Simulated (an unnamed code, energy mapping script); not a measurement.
## Spin model of CrSe2 in the CdI2 structure from collinear orders

How strongly do the moments of CrSe2 in the CdI2 structure couple under HSE06? The plan is to run several orders and fit a Heisenberg model.

Program: the unnamed code. Level of theory: HSE06; plane waves, collinear spin, no spin–orbit coupling. Results are calculated unless marked as measured.

### 1. The structure

It takes space group P-3m1 (No. 164, trigonal). The conventional cell has a = 3.549 Å, b = 3.549 Å, c = 5.444 Å, α = 90.00°, β = 90.00°, γ = 120.00°. Nearest to Cr lie 6 Se at 2.50 Å. Nearest to Se lie 3 Cr at 2.50 Å. CdI2 prototype, lattice guessed from radii. Farther neighbours and most contacts between anions are not listed.

Structure file:

```cif
data_structure
_symmetry_space_group_name_H-M 'P-3m1'
_symmetry_Int_Tables_number 164
_cell_length_a 3.5490
_cell_length_b 3.5490
_cell_length_c 5.4437
_cell_angle_alpha 90.000
_cell_angle_beta 90.000
_cell_angle_gamma 120.000
_cell_volume 59.38
loop_
_atom_site_label
_atom_site_type_symbol
_atom_site_symmetry_multiplicity
_atom_site_Wyckoff_symbol
_atom_site_fract_x
_atom_site_fract_y
_atom_site_fract_z
_atom_site_occupancy
Cr1 Cr 1 a 0.00000 0.00000 0.00000 1
Se1 Se 2 d 0.33333 0.66667 0.26455 1
```

This cell was built for the study (CdI2 prototype, lattice guessed from radii), not taken from an experiment; the compound need not form in this structure.

The cell was relaxed beforehand in the unnamed code under PBE with U = 2.8 eV on Cr d, ortho-atomic projectors, D3(BJ) dispersion, from parallel moments.

Exact exchange localises the open shell without a U to choose, and it is dear.

### 2. Order 1: parallel, cell A of 6 atoms

Each cell gets its own parallel run on the same mesh, so that most of the mesh error cancels in the differences.

Contents of input.yaml:

```yaml
crystal:
  lattice:
    - [-3.549048734, 0.0, 0.0]
    - [0.0, 0.0, -5.443704913]
    - [0.0, -6.147132726, 0.0]
  atoms:
    - { symbol: Cr, position: [0.5, 0.0, 0.5], spin: 3.0 }
    - { symbol: Cr, position: [0.0, 0.0, 0.0], spin: 3.0 }
    - { symbol: Se, position: [0.500000001, 0.735447344, 0.166666666] }
    - { symbol: Se, position: [0.0, 0.735447344, 0.666666666] }
    - { symbol: Se, position: [0.0, 0.264552656, 0.333333334] }
    - { symbol: Se, position: [0.499999999, 0.264552656, 0.833333334] }
magnetization:
  spin_polarized: true
kpoints:
  mp_grid: { grid: [6, 4, 4] }
hamiltonian:
  xc: hse06
scf:
  occupations: { method: fermi_dirac, width: 0.05 }
output:
  eigenvalues: true
```

On the command line:

```console
$ dft run input.yaml --threads 4 --pin off --max-ram 8192MiB --backend cpu --events-out ev --progress --plain --runs-dir out
```

Numbers of over 12 decimals in the logs are rounded to 6 here.

The log of the run:

```text
Engine: dft, aarch64-unknown-linux-gnu
Pseudopotentials: kind: paw
Pseudopotential: Cr, paw, valence charge 14, recommended cutoff 420 eV (normal), Cr.paw
Pseudopotential: Se, paw, valence charge 16, recommended cutoff 420 eV (normal), Se.paw
Functional definition: HSE06
  parameter a = 0.25
  parameter omega = 0.11/bohr
  exchange = pbe_x - a*pbe_x_sr(omega) + a*exact_x_sr(omega)
  correlation = pbe_c
Crystal: 6 atoms, lattice volume = 118.762 Å³
Basis set: ecut = 420 eV, 2313 PW (Γ)
Bands: 59, of which v1, the nominal top of the filled ones, is band 46 counted from 1 (45 counted from 0)
Symmetry: 8 space group operations
Space group: P-3m1 (ITA 164), of the structure as read, at distance tolerance 4.9e-5 Å
Magnetic group: BNS 164.85 (UNI 1315), of the structure as read, at distance tolerance 4.9e-5 Å
k-points: 40 of 96
Non-local potential: Cr, projectors of the file, l = 0: 3, l = 1: 2, l = 2: 3, l = 3: 1
Non-local potential: Se, projectors of the file, l = 0: 2, l = 1: 2, l = 2: 3, l = 3: 1
PAW form: soft (Blöchl's): semilocal exchange-correlation on the pseudo side does not see the compensation charge
PAW frozen core: Cr, regenerated for the run's functional, and the local potential with it (the file was generated under x = pbe(κ = 0.804, μ = 0.219515), c = pbe(β = 0.066725))
PAW frozen core: Se, regenerated for the run's functional, and the local potential with it (the file was generated under x = pbe(κ = 0.804, μ = 0.219515), c = pbe(β = 0.066725))
PAW one-centre angular grid: Cr, 590 points (default); XC on 64 Gauss nodes
PAW one-centre angular grid: Se, 590 points (default); XC on 64 Gauss nodes
Initial density: superposition of atomic densities (chi_scale 0.1, normalization cell, long waves kept (reshape's long-wave potential 0.04 eV rms))
Starting moments: Σ|m| = 6 μB on 2 of 6 sites
Initial wavefunctions: pseudopotential atomic-orbital guess
Functional: x = pbe(κ = 0.804, μ = 0.219515), c = pbe(β = 0.066725), warm-up for x = pbe(κ = 0.804, μ = 0.219515) + 0.25 (exact − pbe) at short range (hse, ω = 0.207870 Å⁻¹), c = pbe(β = 0.066725); HSE06 as pw.x's `hse` composes it (authors' and Libxc's form: `xc: wpbeh`)
iter 1 solved again at ethr=4.03e-3 eV; its pass at ethr=1.00e-1 eV (dr2=3.71e0 eV) is discarded
SCF iter   1: F=—  HF=-28634.737272 eV  |F-HF|=—  |Δ(HF+E_count)|=         —  Δρ=4.55e-2 (↑4.55e-2 ↓2.94e-2)  dr2=3.79e0  dr2_m=1.05e0  M=4.543 μB ∫|m|=6.015 μB  β_m=0.30  ethr=4.03e-3  ⟨swp⟩=5.8  Hψ=23023  notcnv=0
preconditioner: auto → Kerker (q_TF=auto, 2.615 Å⁻¹)  [metal: Δε(μ)=0.004 eV  Ē_g=8.894 eV  σ=0.050 eV  W_gap=0.02  n_scr=38 (ndim 8)  ℏωp=20.4 eV  f_vac=0.005  D(μ)=4.36/eV (n_scr^D=38)]
spin=Collinear: Kerker preconditioning applied to the charge; magnetization (m = ρ↑ − ρ↓) channel mixes plain (no charge-response kernel on spin).
SCF iter   2: F=—  HF=-28634.720452 eV  |F-HF|=—  |Δ(HF+E_count)|=   1.68e-2  Δρ=2.86e-2 (↑2.86e-2 ↓2.33e-2)  dr2=2.84e0  dr2_m=4.58e-1  M=4.585 μB ∫|m|=6.141 μB  β_m=0.30  ethr=4.03e-3  ⟨swp⟩=2.3  Hψ=9466  notcnv=0  defer=9
SCF iter   3: F=—  HF=-28634.332413 eV  |F-HF|=—  |Δ(HF+E_count)|=   3.88e-1  Δρ=1.98e-2 (↑1.98e-2 ↓1.43e-2)  dr2=5.01e-1  dr2_m=2.60e-1  M=4.460 μB ∫|m|=6.186 μB  β_m=0.30  ethr=3.08e-3  ⟨swp⟩=3.9  Hψ=10559  notcnv=0  defer=15
SCF iter   4: F=—  HF=-28634.312190 eV  |F-HF|=—  |Δ(HF+E_count)|=   2.02e-2  Δρ=1.18e-2 (↑8.42e-3 ↓1.18e-2)  dr2=8.21e-2  dr2_m=1.01e-1  M=4.481 μB ∫|m|=6.296 μB  β_m=0.30  ethr=5.44e-4  ⟨swp⟩=4.7  Hψ=12014  notcnv=0  defer=10
SCF iter   5: F=—  HF=-28634.388379 eV  |F-HF|=—  |Δ(HF+E_count)|=   7.62e-2  Δρ=9.81e-3 (↑9.81e-3 ↓6.67e-3)  dr2=3.20e-2  dr2_m=7.08e-2  M=4.451 μB ∫|m|=6.278 μB  β_m=0.30  ethr=8.93e-5  ⟨swp⟩=3.5  Hψ=13759  notcnv=0  defer=6
SCF iter   6: F=—  HF=-28634.408158 eV  |F-HF|=—  |Δ(HF+E_count)|=   1.98e-2  Δρ=5.87e-3 (↑5.87e-3 ↓5.27e-3)  dr2=5.11e-3  dr2_m=3.25e-2  M=4.459 μB ∫|m|=6.324 μB  β_m=1.00  ethr=3.48e-5  ⟨swp⟩=3.2  Hψ=11468  notcnv=0  defer=4
SCF iter   7: F=—  HF=-28634.440520 eV  |F-HF|=—  |Δ(HF+E_count)|=   3.24e-2  Δρ=1.20e-3 (↑1.20e-3 ↓8.09e-4)  dr2=1.03e-3  dr2_m=8.38e-4  M=4.433 μB ∫|m|=6.431 μB  β_m=1.00  ethr=5.55e-6  ⟨swp⟩=4.0  Hψ=14363  notcnv=0  defer=1
SCF iter   8: F=—  HF=-28634.442959 eV  |F-HF|=—  |Δ(HF+E_count)|=   2.44e-3  Δρ=4.54e-4 (↑4.54e-4 ↓3.66e-4)  dr2=4.26e-4  dr2_m=4.18e-5  M=4.425 μB ∫|m|=6.454 μB  β_m=1.00  ethr=1.12e-6  ⟨swp⟩=4.0  Hψ=11890  notcnv=0  defer=3
SCF iter   9: F=—  HF=-28634.444424 eV  |F-HF|=—  |Δ(HF+E_count)|=   1.46e-3  Δρ=3.32e-4 (↑3.32e-4 ↓1.56e-4)  dr2=3.24e-4  dr2_m=2.41e-5  M=4.422 μB ∫|m|=6.451 μB  β_m=0.30  ethr=4.63e-7  ⟨swp⟩=3.5  Hψ=12286  notcnv=0  defer=1
[...]
spin-set hold released at iteration 9 (site moments contracting): the magnetisation degrees of freedom join the quasi-Newton model from the next iteration; the mixer history was flushed
[...]
SCF 1 converged in 19 iterations: F = -28634.446229 eV  dr2 = 6.79e-11
  greatest PAW one-centre occupation: 1.000 electrons in one spin orbital (limit 2), on the Cr atom at site 1 (counted from 0), in its partial waves of l = 0
Initial density: handed on by an earlier stage of this run
Starting moments: Σ|m| = 6 μB on 2 of 6 sites; this step starts from the density that it was given
[...]
Frozen-core exchange: fock
SCF iter   1: F=—  HF=-28638.636482 eV  |F-HF|=—  |Δ(HF+E_count)|=         —  Δρ=2.98e-4 (↑2.98e-4 ↓1.03e-4)  dr2=2.55e-4  dr2_m=1.65e-5  M=4.767 μB ∫|m|=7.992 μB  β_m=0.30  ethr=1.01e-5  ⟨swp⟩=4.3  Hψ=10728  notcnv=0
preconditioner: auto → Kerker (q_TF=auto, 2.615 Å⁻¹)  [metal: Δε(μ)=0.023 eV  Ē_g=10.816 eV  σ=0.050 eV  W_gap=0.11  n_scr=38 (ndim 8)  ℏωp=20.4 eV  f_vac=0.017  D(μ)=1.93/eV (n_scr^D=8)]
spin=Collinear: Kerker preconditioning applied to the charge; magnetization (m = ρ↑ − ρ↓) channel mixes plain (no charge-response kernel on spin).
SCF iter   2: F=—  HF=-28638.636517 eV  |F-HF|=—  |Δ(HF+E_count)|=   3.56e-5  Δρ=2.37e-4 (↑2.37e-4 ↓5.91e-5)  dr2=1.31e-4  dr2_m=1.51e-5  M=4.765 μB ∫|m|=7.997 μB  β_m=0.48  ethr=2.56e-7  ⟨swp⟩=3.7  Hψ=9540  notcnv=0  defer=1
SCF iter   3: F=—  HF=-28638.636529 eV  |F-HF|=—  |Δ(HF+E_count)|=   1.19e-5  Δρ=1.38e-4 (↑1.38e-4 ↓9.90e-5)  dr2=4.86e-5  dr2_m=2.59e-6  M=4.761 μB ∫|m|=8.001 μB  β_m=0.56  ethr=1.40e-7  ⟨swp⟩=3.3  Hψ=9681  notcnv=0
iter 4 solved again at ethr=1.90e-9 eV; its pass at ethr=4.77e-8 eV (dr2=1.75e-6 eV) is discarded
SCF iter   4: F=—  HF=-28638.636520 eV  |F-HF|=—  |Δ(HF+E_count)|=   8.97e-6  Δρ=4.82e-5 (↑4.77e-5 ↓4.82e-5)  dr2=1.91e-6  dr2_m=1.90e-6  M=4.762 μB ∫|m|=8.002 μB  β_m=0.68  ethr=1.90e-9  ⟨swp⟩=4.3  Hψ=19713  notcnv=0  defer=98
SCF iter   5: F=—  HF=-28638.636522 eV  |F-HF|=—  |Δ(HF+E_count)|=   1.57e-6  Δρ=3.85e-5 (↑3.85e-5 ↓1.51e-5)  dr2=1.29e-6  dr2_m=7.41e-7  M=4.762 μB ∫|m|=8.003 μB  β_m=0.84  ethr=1.83e-9  ⟨swp⟩=4.0  Hψ=11089  notcnv=0  defer=5
SCF iter   6: F=-28638.636522 eV  HF=-28638.636522 eV  |F-HF|=1.19e-9  |Δ(HF+E_count)|=   3.80e-7  Δρ=7.08e-6 (↑5.48e-6 ↓7.08e-6)  dr2=4.71e-8  dr2_m=3.40e-8  M=4.761 μB ∫|m|=8.004 μB  ethr=1.39e-9  ⟨swp⟩=3.8  Hψ=9516  notcnv=0  defer=5
SCF 3 converged in 6 iterations: F = -28638.636522 eV  dr2 = 4.71e-8
hybrid outer 2: dexx = +9.470e-5 eV, tail = 1.29e-6 eV, Δε = 2.95e-2 eV (about 1.13e-3 eV left of the loop's levels)
Exchange kernel: α = 0.2500, screened, ω = 0.2079 Å⁻¹, Wigner–Seitz truncation, v(0) = 1046.4398 eV·Å³, q-mesh 6×4×4, nearest image of the exchange supercell L = 21.29 Å, pair-density grid 18×25×30, without the augmentation charges, whose exchange is taken in its separable form by FFT convolution over the k-point mesh (sized by the pseudopotential files, 24×40×45 at the most), smooth part of the exact exchange by density-matrix convolution
Frozen-core exchange: fock
SCF iter   1: F=—  HF=-28638.636520 eV  |F-HF|=—  |Δ(HF+E_count)|=         —  Δρ=1.05e-5 (↑9.76e-6 ↓1.05e-5)  dr2=5.45e-8  dr2_m=1.01e-7  M=4.761 μB ∫|m|=8.004 μB  β_m=0.30  ethr=6.99e-9  ⟨swp⟩=7.7  Hψ=11815  notcnv=0
preconditioner: auto → Kerker (q_TF=auto, 2.615 Å⁻¹)  [metal: Δε(μ)=0.022 eV  Ē_g=10.819 eV  σ=0.050 eV  W_gap=0.11  n_scr=38 (ndim 8)  ℏωp=20.4 eV  f_vac=0.017  D(μ)=1.91/eV (n_scr^D=8)]
spin=Collinear: Kerker preconditioning applied to the charge; magnetization (m = ρ↑ − ρ↓) channel mixes plain (no charge-response kernel on spin).
SCF iter   2: F=—  HF=-28638.636520 eV  |F-HF|=—  |Δ(HF+E_count)|=   8.54e-8  Δρ=9.29e-6 (↑9.29e-6 ↓9.05e-6)  dr2=3.98e-8  dr2_m=8.05e-8  M=4.761 μB ∫|m|=8.004 μB  β_m=0.65  ethr=4.59e-11  ⟨swp⟩=4.7  Hψ=11652  notcnv=0  defer=27
SCF iter   3: F=-28638.636520 eV  HF=-28638.636520 eV  |F-HF|=1.37e-8  |Δ(HF+E_count)|=   3.87e-8  Δρ=1.70e-6 (↑1.14e-6 ↓1.70e-6)  dr2=2.22e-8  dr2_m=5.61e-10  M=4.761 μB ∫|m|=8.004 μB  ethr=4.18e-11  ⟨swp⟩=4.5  Hψ=10464  notcnv=0  defer=26
SCF 4 converged in 3 iterations: F = -28638.636520 eV  dr2 = 2.22e-8
hybrid outer 3: dexx = +1.415e-7 eV, tail = 5.07e-8 eV, Δε = 9.75e-4 eV (about 2.77e-4 eV left of the loop's levels)
this state was not tested for a lower state beside it, because the functional holds exact exchange (a hybrid, or Hartree-Fock), whose exchange loop this test does not read (fock_operator); the stability check (scf.self_checks: high) cannot read this state: a pseudopotential is PAW: the check reads norm-conserving sets alone
hybrid SCF converged: 3 outer / 15 inner (+19 warm-up), last move |dexx| = 1.41e-7 eV, tail = 5.07e-8 eV
Magnetization: 4.7613 μB (48.3806 up, 43.6194 down)
Absolute magnetization: 7.9308 μB (∫|ρ↑−ρ↓|, with the PAW one-centre terms)
Spin contamination: 1.0943 ħ² per cell (⟨S²⟩ above its minimum at these occupations)
Per-site moments (μB) at R_I (Å): [(2.904192, 1.033113), (2.904192, 1.033113), (-0.285548, 1.033113), (-0.285548, 1.033113), (-0.285548, 1.033113), (-0.285548, 1.033113)]
Free energy (F): -28638.636520 eV
Frozen-core exchange: fock
Harris-Foulkes:  -28638.636520 eV  (|F-HF|=1.37e-8)
Internal energy: -28638.620426 eV  (E = F + TS)
E sigma→0 (E₀):  -28638.628473 eV
Entropy (-TS):   -0.016094 eV (-2.682 meV/atom)
Fermi energy:    9.810888 eV
--- Per-component energies (eV) ---
  E_band       = -2169.952762
  E_kinetic    = 1154.504479
  E_local      = -12434.914564  (includes V_loc(G=0)·N_el)
  E_nonlocal   = -2219.986147
  E_hartree    = 5977.775487
  E_xc         = -556.452896
  E_vxc        = -594.909907  (∫ρ·V_xc dr)
  E_exx        = -385.006045  (= α·E_x^exact, valence–valence)
  E_paw        = -9792.152611  (= ΣΔE_a)
  E_vpaw       = 739.810480  (= ΣTr[D̂ρ^β])
  E_aug_tail   = -0.001721  (compensation charges beyond the density's cutoff)
  E_ewald      = -10377.720033
  E_core_change = -4.666375  (= ΣΔE_core)
  E_smearing   = -0.016094  (= −TS)
  E_closure    = -0.000000  (closes the sum)
  Σ components = -28638.636520   (vs F -28638.636520, Δ=0.00e0)
--- Band table (eV; the first three rows and the last of 80) ---
  k-point 0 ↑: bands = [... 42 lower, 7.9550, 8.0493, 8.0878, 8.3325, 8.7542, 11.2332, 11.2506, 11.9891, ... 9 higher]
  k-point 1 ↑: bands = [... 42 lower, 7.7045, 7.8837, 8.2266, 9.0648, 9.1946, 10.0852, 10.8417, 11.3332, ... 9 higher]
  k-point 2 ↑: bands = [... 42 lower, 7.6763, 7.6763, 8.7450, 8.7450, 9.9904, 9.9904, 10.1268, 10.1268, ... 9 higher]
  k-point 39 ↓: bands = [... 42 lower, 9.1279, 9.1279, 12.6332, 12.6332, 14.1766, 14.1766, 14.7230, 14.7230, ... 9 higher]
```

Wall time 3.2 min (4 threads of Arm Neoverse V1, shared host); peak memory 4.8 GiB; 12 min of CPU time.

Spin moment in the sphere by atom:

| atom | spin moment in the sphere (μB) |
| --- | --- |
| Cr1 | 2.90 |
| Cr2 | 2.90 |
| Se3 | -0.29 |
| Se4 | -0.29 |
| Se5 | -0.29 |
| Se6 | -0.29 |

The run ends ferromagnetic.

### 3. Order 2: compensated +−, cell A of 6 atoms

This order reverses 4 of the 6 neighbours at 3.55 Å and 0 of the 2 neighbours at 5.44 Å, counted for an average magnetic atom.

input.yaml: that of step 2 with these lines changed.

```diff
@@ -7,3 +7,3 @@
     - { symbol: Cr, position: [0.5, 0.0, 0.5], spin: 3.0 }
-    - { symbol: Cr, position: [0.0, 0.0, 0.0], spin: 3.0 }
+    - { symbol: Cr, position: [0.0, 0.0, 0.0], spin: -3.0 }
     - { symbol: Se, position: [0.500000001, 0.735447344, 0.166666666] }
```

The log of the run:

```text
[...]
Crystal: 6 atoms, lattice volume = 118.762 Å³
Basis set: ecut = 420 eV, 2313 PW (Γ)
Bands: 59, of which v1, the nominal top of the filled ones, is band 46 counted from 1 (45 counted from 0)
Symmetry: 4 space group operations
[...]
k-points: 40 of 96
[...]
Starting moments: Σ|m| = 6 μB on 2 of 6 sites
Starting magnetic order: antiferromagnet; a translation exchanges its spin sublattices: spin-degenerate at every k-point
[...]
the translation (0.5, 0, 0.5) carries every atom to within crystal.symmetry.tolerance of an atom of its element with the starting moment reversed, but both spin channels are solved: under a hybrid functional one channel is solved only on norm-conserving pseudopotentials (hamiltonian.pseudopotentials.kind)
[...]
SCF iter  20: F=-28634.314903 eV  HF=-28634.314903 eV  |F-HF|=1.53e-10  |Δ(HF+E_count)|=  2.29e-10  Δρ=2.64e-7 (↑1.54e-7 ↓2.64e-7)  dr2=2.20e-10  dr2_m=1.35e-11  M=0.000 μB ∫|m|=5.604 μB  ethr=7.01e-12  ⟨swp⟩=3.2  Hψ=8661  notcnv=0  defer=1
SCF 1 converged in 20 iterations: F = -28634.314903 eV  dr2 = 2.20e-10
[...]
Frozen-core exchange: fock
[...]
SCF 2 stopped early in 9 iterations: F = -28638.451484 eV  dr2 = 3.41e-6
hybrid outer 1: dexx = +3.732e-1 eV, tail = 1.73e-3 eV
[...]
Frozen-core exchange: fock
[...]
SCF 3 converged in 6 iterations: F = -28638.452493 eV  dr2 = 1.06e-8
[...]
Frozen-core exchange: fock
[...]
SCF 4 converged in 2 iterations: F = -28638.452495 eV  dr2 = 3.22e-8
[...]
Magnetization: -0.0000 μB (46.0000 up, 46.0000 down)
Absolute magnetization: 6.8904 μB (∫|ρ↑−ρ↓|, with the PAW one-centre terms)
[...]
Per-site moments (μB) at R_I (Å): [(2.839967, 1.033113), (-2.839984, 1.033113), (0.055863, 1.033113), (-0.055870, 1.033113), (-0.055870, 1.033113), (0.055863, 1.033113)]
Free energy (F): -28638.452495 eV
Frozen-core exchange: fock
[...]
Internal energy: -28638.433151 eV  (E = F + TS)
E sigma→0 (E₀):  -28638.442823 eV
Entropy (-TS):   -0.019344 eV (-3.224 meV/atom)
Fermi energy:    9.862057 eV
[...]
--- Band table (eV; the first three rows and the last of 80) ---
  k-point 0 ↑: bands = [... 42 lower, 8.3199, 8.6862, 10.8609, 10.8670, 11.6868, 12.7951, 12.8840, 12.9717, ... 9 higher]
  k-point 1 ↑: bands = [... 42 lower, 8.7016, 8.9212, 9.7079, 10.3812, 11.1367, 12.9340, 13.0955, 13.2588, ... 9 higher]
  k-point 2 ↑: bands = [... 42 lower, 8.6146, 9.4561, 9.6650, 9.8015, 10.1073, 12.9627, 13.3115, 13.6490, ... 9 higher]
  k-point 39 ↓: bands = [... 42 lower, 8.5054, 8.8988, 8.9020, 9.2917, 9.3960, 12.7367, 12.7699, 13.7395, ... 9 higher]
```

It took 3.4 min on 4 threads; peak memory 4.8 GiB; 13 min of CPU time.

Spin moment in the sphere by atom:

| atom | spin moment in the sphere (μB) |
| --- | --- |
| Cr1 | 2.84 |
| Cr2 | -2.84 |
| Se3 | 0.06 |
| Se4 | -0.06 |
| Se5 | -0.06 |
| Se6 | 0.06 |

The run ends antiferromagnetic, 92.82 meV a magnetic atom above the parallel order of its cell (energies taken at zero occupation width, not the printed F).

(Part 1 of 2 ends here.)

[Logs and program files are shortened in this print: banners, set-up blocks, solver, clock and traceback lines can be left out without a mark of their own.]

[Logs are printed without paths, hosts, clocks, repeated set-up lines and the standing remarks that a program may print on its own settings, such as how far it seeks lower states.]

[Hosts, paths, dates, database ids (printed as entryN), source tags and the programs' standing remarks are cut or masked in the printed files.]

[Where a cell is said to come from a database of computed structures, the database is the Materials Project.]
